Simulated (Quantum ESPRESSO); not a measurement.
# Collinear magnetic orders of two Co on Sn sites of SnO2, 3.71 Å apart with Quantum ESPRESSO, part 2 of 2

A self-consistent run ends on one state, which hangs on the start. Several orders of two Co on Sn sites of SnO2, 3.71 Å apart are started in Quantum ESPRESSO and their energies compared.

Quantum ESPRESSO 7.5; PBE; plane waves with GBRV 1.5 PBE potentials, no spin-orbit coupling.

So far, absolute magnetization (μB): step 2 (start 1: ferro ++) 3.02.

## (3) Start 2: antiferro +−

pw.in

```
&CONTROL
  calculation = 'scf'
  prefix = 'pwscf'
  outdir = './tmp'
  pseudo_dir = './pseudo'
  disk_io = 'nowf'
/
&SYSTEM
  ibrav = 0
  celldm(1) = 8
  nat = 18
  ntyp = 4
  ecutwfc = 40
  ecutrho = 280
  nbnd = 103
  occupations = 'smearing'
  smearing = 'fd'
  degauss = 0.00367493
  nspin = 2
  starting_magnetization(1) = 0.1588
  starting_magnetization(2) = -0.1588
  starting_magnetization(3) = 0
  starting_magnetization(4) = 0
/
&ELECTRONS
  conv_thr = 3.6d-08
  electron_maxstep = 150
  mixing_beta = 0.3
/
ATOMIC_SPECIES
Co1    58.9332 co_pbe_v1.2.uspp.F.UPF
Co2    58.9332 co_pbe_v1.2.uspp.F.UPF
O      15.9990 o_pbe_v1.2.uspp.F.UPF
Sn    118.7100 sn_pbe_v1.4.uspp.F.UPF
CELL_PARAMETERS alat
   1.1189540815440    0.0000000000000    0.0000000000000
   0.0000000000000    1.1189540815440    0.0000000000000
   0.0000000000000    0.0000000000000    2.2577502873966
ATOMIC_POSITIONS crystal
Co1     0.0000000000    0.0000000000    0.0000000000
Co2     0.5000000000    0.5000000000    0.1666666700
O       0.3070000000    0.3070000000    0.0000000000
O       0.6930000000    0.6930000000    0.0000000000
O       0.8070000000    0.1930000000    0.1666666700
O       0.1930000000    0.8070000000    0.1666666700
Sn      0.0000000000    0.0000000000    0.3333333300
Sn      0.5000000000    0.5000000000    0.5000000000
O       0.3070000000    0.3070000000    0.3333333300
O       0.6930000000    0.6930000000    0.3333333300
O       0.8070000000    0.1930000000    0.5000000000
O       0.1930000000    0.8070000000    0.5000000000
Sn      0.0000000000    0.0000000000    0.6666666700
Sn      0.5000000000    0.5000000000    0.8333333300
O       0.3070000000    0.3070000000    0.6666666700
O       0.6930000000    0.6930000000    0.6666666700
O       0.8070000000    0.1930000000    0.8333333300
O       0.1930000000    0.8070000000    0.8333333300
K_POINTS automatic
5 5 3 0 0 0
```

Started as:

```
OMP_NUM_THREADS=1 mpirun -n 4 pw.x -nk 4 -in pw.in > pw.out
```

Output:

```text
[banner, memory and clock lines left out]
Program PWSCF v.7.5 starts

     Message from routine setup:
     using ibrav=0 with symmetry is DISCOURAGED, use correct ibrav instead

     bravais-lattice index     =            0
     lattice parameter (alat)  =       8.0000  a.u.
     unit-cell volume          =    1447.3394 (a.u.)^3
     number of atoms/cell      =           18
     number of atomic types    =            4
     number of electrons       =       162.00
     number of Kohn-Sham states=          103
     kinetic-energy cutoff     =      40.0000  Ry
     charge density cutoff     =     280.0000  Ry
     scf convergence threshold =      3.6E-08
     mixing beta               =       0.3000
     number of iterations used =            8  plain     mixing
     Exchange-correlation=  SLA  PW   PBX  PBC
                           (   1   4   3   4   0   0   0)

     celldm(1)=   8.000000  celldm(2)=   0.000000  celldm(3)=   0.000000
     celldm(4)=   0.000000  celldm(5)=   0.000000  celldm(6)=   0.000000

     crystal axes: (cart. coord. in units of alat)
               a(1) = (   1.118954   0.000000   0.000000 )
               a(2) = (   0.000000   1.118954   0.000000 )
               a(3) = (   0.000000   0.000000   2.257750 )

     reciprocal axes: (cart. coord. in units 2 pi/alat)
               b(1) = (  0.893692  0.000000  0.000000 )
               b(2) = (  0.000000  0.893692  0.000000 )
               b(3) = (  0.000000  0.000000  0.442919 )

     PseudoPot. # 1 for Co read from file:
     co_pbe_v1.2.uspp.F.UPF
     Pseudo is Ultrasoft + core correction, Zval = 17.0

     PseudoPot. # 2 for Co read from file:
     co_pbe_v1.2.uspp.F.UPF
     Pseudo is Ultrasoft + core correction, Zval = 17.0

     PseudoPot. # 3 for O  read from file:
     o_pbe_v1.2.uspp.F.UPF
     Pseudo is Ultrasoft + core correction, Zval =  6.0

     PseudoPot. # 4 for Sn read from file:
     sn_pbe_v1.4.uspp.F.UPF
     Pseudo is Ultrasoft + core correction, Zval = 14.0

     atomic species   valence    mass     pseudopotential
     Co1              17.00    58.93320     Co( 1.00)
     Co2              17.00    58.93320     Co( 1.00)
     O                 6.00    15.99900     O ( 1.00)
     Sn               14.00   118.71000     Sn( 1.00)

     Starting magnetic structure
     atomic species   magnetization
     Co1             0.159
     Co2            -0.159
     O               0.000
     Sn              0.000

      4 Sym. Ops. (no inversion) found

   Cartesian axes

     site n.     atom                  positions (alat units)
         1        Co1    tau(   1) = (   0.0000000   0.0000000   0.0000000  )
         2        Co2    tau(   2) = (   0.5594770   0.5594770   0.3762917  )
         3        O      tau(   3) = (   0.3435189   0.3435189   0.0000000  )
         4        O      tau(   4) = (   0.7754352   0.7754352   0.0000000  )
         5        O      tau(   5) = (   0.9029959   0.2159581   0.3762917  )
         6        O      tau(   6) = (   0.2159581   0.9029959   0.3762917  )
         7        Sn     tau(   7) = (   0.0000000   0.0000000   0.7525834  )
         8        Sn     tau(   8) = (   0.5594770   0.5594770   1.1288751  )
         9        O      tau(   9) = (   0.3435189   0.3435189   0.7525834  )
        10        O      tau(  10) = (   0.7754352   0.7754352   0.7525834  )
        11        O      tau(  11) = (   0.9029959   0.2159581   1.1288751  )
        12        O      tau(  12) = (   0.2159581   0.9029959   1.1288751  )
        13        Sn     tau(  13) = (   0.0000000   0.0000000   1.5051669  )
        14        Sn     tau(  14) = (   0.5594770   0.5594770   1.8814586  )
        15        O      tau(  15) = (   0.3435189   0.3435189   1.5051669  )
        16        O      tau(  16) = (   0.7754352   0.7754352   1.5051669  )
        17        O      tau(  17) = (   0.9029959   0.2159581   1.8814586  )
        18        O      tau(  18) = (   0.2159581   0.9029959   1.8814586  )

     number of k points=    18  Fermi-Dirac smearing, width (Ry)=  0.0037
                       cart. coord. in units 2pi/alat
        k(    1) = (   0.0000000   0.0000000   0.0000000), wk =   0.0133333
        k(    2) = (   0.0000000   0.0000000   0.1476396), wk =   0.0266667
        k(    3) = (   0.0000000   0.1787383   0.0000000), wk =   0.0533333
        k(    4) = (   0.0000000   0.1787383   0.1476396), wk =   0.1066667
        k(    5) = (   0.0000000   0.3574767   0.0000000), wk =   0.0533333
        [... 13 further k-points ...]

     Dense  grid:   114485 G-vectors     FFT dimensions: (  48,  48, 100)

     Smooth grid:    49409 G-vectors     FFT dimensions: (  40,  40,  75)

     Check: negative core charge=   -0.000011
     Generating pointlists ...
     new r_m :   0.1999 (alat units)  1.5993 (a.u.) for type    1
     new r_m :   0.1999 (alat units)  1.5993 (a.u.) for type    2
     new r_m :   0.1999 (alat units)  1.5993 (a.u.) for type    3
     new r_m :   0.1999 (alat units)  1.5993 (a.u.) for type    4

     Initial potential from superposition of free atoms

     starting charge     155.9998, renormalised to     162.0000
     Starting wfcs are  110 randomized atomic wfcs

     Self-consistent Calculation

     iteration #  1     ecut=    40.00 Ry     beta= 0.30
     Davidson diagonalization with overlap
     ethr =  1.00E-02,  avg # of iterations =  3.1

     total energy              =   -1600.18022312 Ry
     estimated scf accuracy    <      54.53129173 Ry

     total magnetization       =     0.00 Bohr mag/cell
     absolute magnetization    =     3.94 Bohr mag/cell

     iteration #  2     ecut=    40.00 Ry     beta= 0.30
     Davidson diagonalization with overlap
     ethr =  1.00E-02,  avg # of iterations =  3.0

     total energy              =   -1608.51223674 Ry
     estimated scf accuracy    <     205.71265815 Ry

     total magnetization       =    -0.00 Bohr mag/cell
     absolute magnetization    =     0.69 Bohr mag/cell

     [... further iterations left out ...]

     iteration # 32     ecut=    40.00 Ry     beta= 0.30
     Davidson diagonalization with overlap
     ethr =  2.36E-11,  avg # of iterations =  2.0

     total energy              =   -1621.35291923 Ry
     estimated scf accuracy    <       0.00000005 Ry

     total magnetization       =     0.00 Bohr mag/cell
     absolute magnetization    =     2.43 Bohr mag/cell

     iteration # 33     ecut=    40.00 Ry     beta= 0.30
     Davidson diagonalization with overlap
     ethr =  2.36E-11,  avg # of iterations =  2.0

     Magnetic moment per site  (integrated on atomic sphere of radius R)
     atom   1 (R=0.200)  charge= 14.3055  magn=  0.8180
     atom   2 (R=0.200)  charge= 14.3042  magn= -0.8175
     atom   3 (R=0.200)  charge=  5.4709  magn=  0.1037
     atom   4 (R=0.200)  charge=  5.4709  magn=  0.1037
     atom   5 (R=0.200)  charge=  5.4714  magn= -0.1037
     atom   6 (R=0.200)  charge=  5.4714  magn= -0.1037
     atom   7 (R=0.200)  charge=  9.6762  magn=  0.0007
     atom   8 (R=0.200)  charge=  9.6789  magn=  0.0003
     atom   9 (R=0.200)  charge=  5.5895  magn= -0.0090
     atom  10 (R=0.200)  charge=  5.5895  magn= -0.0090
     atom  11 (R=0.200)  charge=  5.6840  magn= -0.0005
     atom  12 (R=0.200)  charge=  5.6840  magn= -0.0005
     atom  13 (R=0.200)  charge=  9.6773  magn= -0.0003
     atom  14 (R=0.200)  charge=  9.6762  magn= -0.0007
     atom  15 (R=0.200)  charge=  5.6845  magn=  0.0005
     atom  16 (R=0.200)  charge=  5.6845  magn=  0.0005
     atom  17 (R=0.200)  charge=  5.5894  magn=  0.0090
     atom  18 (R=0.200)  charge=  5.5894  magn=  0.0090

     End of self-consistent calculation

     [... lines left out ...]
     the Fermi energy is     8.4389 ev

!    total energy              =   -1621.35291924 Ry
     estimated scf accuracy    <       0.00000001 Ry
     smearing contrib. (-TS)   =      -0.00301706 Ry
     internal energy E=F+TS    =   -1621.34990218 Ry

     The total energy is F=E-TS. E is the sum of the following terms:
     one-electron contribution =    -777.48937984 Ry
     hartree contribution      =     493.67741525 Ry
     xc contribution           =    -324.98264178 Ry
     ewald contribution        =   -1012.55529581 Ry

     total magnetization       =     0.00 Bohr mag/cell
     absolute magnetization    =     2.43 Bohr mag/cell

     convergence has been achieved in  33 iterations
```

Elapsed: 7.3 min, on 4 MPI ranks of Arm Neoverse V2, shared host; peak memory 1.3 GiB; 29 min of CPU time.

Spin moment in the atom's sphere by atom:

| atom | spin moment in the atom's sphere (μB) |
| --- | --- |
| Co1 | 0.818 |
| Co2 | -0.818 |
| O3 | 0.104 |
| O4 | 0.104 |
| O5 | -0.104 |
| O6 | -0.104 |
| Sn7 | 0.001 |
| Sn8 | 0.000 |
| O9 | -0.009 |
| O10 | -0.009 |
| O11 | -0.001 |
| O12 | -0.001 |
| Sn13 | 0.000 |
| Sn14 | -0.001 |
| O15 | 0.001 |
| O16 | 0.001 |
| O17 | 0.009 |
| O18 | 0.009 |

Numbers from this step:

```yaml
smearing_term_ts: 0.04105 eV
magnetization: 0 μB
absolute_magnetization: 2.427 μB
final_state: antiferromagnetic
```

Spin density in the ac plane at fractional y = 0.000, with atoms of Co and Sn within 0.2 Å of it.

Ten even steps from '0' (0.0 e/Å³) to '9' (2.2 e/Å³), each cell a mean:
```
32000000000013
00000000000000
00000000000000
00000000000000
00000000000000
00000000000000
00000000000000
00000000000000
00000000000000
00000000000000
00000000000000
00000000000000
00000000000000
00000000000000
00000000000000
00000000000000
00000000000000
00000000000000
00000000000000
00000000000000
00000000000000
00000000000000
00000000000000
95100000000028
```
Columns run along a (4.7 Å), rows up along c (9.6 Å). Atoms in or near the plane, at fractional coordinates: Co at (0.00, 0.00), Sn at (0.00, 0.33), Sn at (0.00, 0.67).

Valence density in the ac plane at fractional y = 0.000, with atoms of Co and Sn within 0.2 Å of it. It is the smooth field of the valence electrons, not physical close to the nuclei.

Ten steps, logarithmic in the rise over the least value, from '_' (0 e/Å³) to '@' (38 e/Å³), each cell a mean:
```
%%**::________________..==##
==::..__________________..--
........______________......
__......____________......__
........____________........
::::..________________....::
++==::________________..--++
****--..______________::++**
**++--..______________..==**
==--..________________..::--
........______________......
__......____________........
........____________........
::....________________....::
++==::________________..--++
****--..______________::++**
**++--..______________..==**
==--..________________..::--
........______________......
__......____________........
__......______________......
::....__________________....
**==::________________..--++
@@##--________________..++%%
```
Columns run along a (4.7 Å), rows up along c (9.6 Å). Atoms in or near the plane, at fractional coordinates: Co at (0.00, 0.00), Sn at (0.00, 0.33), Sn at (0.00, 0.67).

## (4) Energies of the orders

An order is kept where moments of 0.15 μB or more survive with the typed signs; meshes match where a doubled cell samples the same k points as the first cell.

Orders:

| start | final state | typed order kept | energy over the lowest (meV a seeded atom) | largest site moment (μB) | net moment (μB a cell of the first run) | mesh matched | CPU time (s) |
| --- | --- | --- | --- | --- | --- | --- | --- |
| ferro ++ | ferromagnetic | yes | 0 | 0.9769 | 2.617 | yes | 1099 |
| antiferro +- | antiferromagnetic | yes | 65.83 | 0.818 | 0 | yes | 1758 |

## (5) What came out

```yaml
lowest_state_found: ferromagnetic (from ferro ++)
largest_site_moment: 0.977 μB
next_state_with_moments: antiferromagnetic, 65.8 meV a seeded atom higher
```

Only these 2 starts were compared; other wavevectors, canted and longer-period orders were not. No Hubbard term acts here. In such compounds local and semilocal functionals without one often delocalise the d electrons, and can shrink or lose moments and miss the size, sign and order of the couplings. The smearing term is large for its width, so states at the Fermi level are partly filled: at this level the cell is a metal or has a gap of a few widths at most. The cell was built by rule and the atoms were not relaxed, which can move these energies.

[Logs and program files are shortened in this print: banners, set-up blocks, solver, clock and traceback lines can be left out without a mark of their own.]

[Logs are printed without paths, hosts, clocks, repeated set-up lines and the standing remarks that a program may print on its own settings, such as how far it seeks lower states.]

[Hosts, paths, dates, database ids (printed as entryN), source tags and the programs' standing remarks are cut or masked in the printed files.]

[Where a cell is said to come from a database of computed structures, the database is the Materials Project.]
